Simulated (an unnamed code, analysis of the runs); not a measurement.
# (CH2)3 chain with direct metal-carbon ends, between Au electrodes: current against bias, fitted and tested on a withheld row

System: (CH2)3 chain with direct metal-carbon ends, between Au electrodes, 74 Au, 3 C and 6 H in the cell. Electrodes: Au; the apex atoms were set 5.843 Å apart; the free molecule is CCC. Cell as run: a = 8.825, b = 8.825, c = 27.123 Å, angles 90.0, 90.0, 60.0°, 83 atoms.

Method: DFT PBE, plane waves, PAW; relaxation of a junction, electrodes held but for their tips; Landauer integrals over the computed T(E), interpolated linearly between its energies (unnamed code). The program's warnings: xc potential rough in thin density. In the first junction the transmission at the Fermi level is large, so states of the bridge and its contacts reach the Fermi level; how far they do hangs on a level alignment that a semilocal functional gives only roughly. The mesh of 4 × 4 points across the current is coarse: where the lead's channel count steps, T(E) can show bumps that belong to the mesh. The free region is short: held atoms still bear up to 0.5 eV/Å after a relaxation. Spin-orbit coupling is left out, which matters for the bands of heavy atoms.

Current from the zero-bias T(E). The two levels move by half the bias each and T(E) is held rigid.

Computed values, one withheld:

```csv
bias (V),current (μA)
0,0.00
0.1,3.75
0.2,7.54
0.3,11.35
0.4,?
0.5,18.76
0.6,22.52
0.7,26.55
0.8,30.85
```

Choose a law, fit it, and give the withheld current (bias = 0.4 V).

**Law.** With a transmission fixed at zero bias and a window split evenly, the current is odd in the bias: the first term is the conductance and the next ones follow the change of the transmission across the window. In symbols, I = c1 V + c3 V³ + c5 V⁵, with current in μA.

**Fit.** Least squares on 7 rows gives c1 = 37.9537, c3 = -3.5742 and c5 = 7.0809.

```csv
bias (V),computed,fit,computed − fit
0.1,3.75,3.792,-0.042
0.2,7.54,7.564,-0.024
0.3,11.35,11.307,0.043
0.5,18.76,18.751,0.009
0.6,22.52,22.551,-0.031
0.7,26.55,26.532,0.018
0.8,30.85,30.853,-0.003
```

In this fit the linear term is a conductance of 0.49 G₀ (G₀ = 77.48 μS).

**Prediction.** At bias = 0.4 V the law predicts 15.025 μA. The computed value is 15.09 μA, 0.065 above the prediction (0.4 % of it). The row lies between fitted rows, so this is an interpolation. The miss is 2.3 times the rms residual of the fit, 0.028.

The run (unnamed code, SCF, transmission and DOS, PBE, H6Au74C3, 83 atoms, k-mesh 4×4×1, cutoff 420 eV) took 2.6 min on 1 × NVIDIA GB200 (shared by up to 2 runs) with 16 threads of Arm Neoverse V2, shared host.

[Logs are printed without paths, hosts, clocks, repeated set-up lines and the standing remarks that a program may print on its own settings, such as how far it seeks lower states.]

[Hosts, paths, dates, database ids (printed as entryN), source tags and the programs' standing remarks are cut or masked in the printed files.]
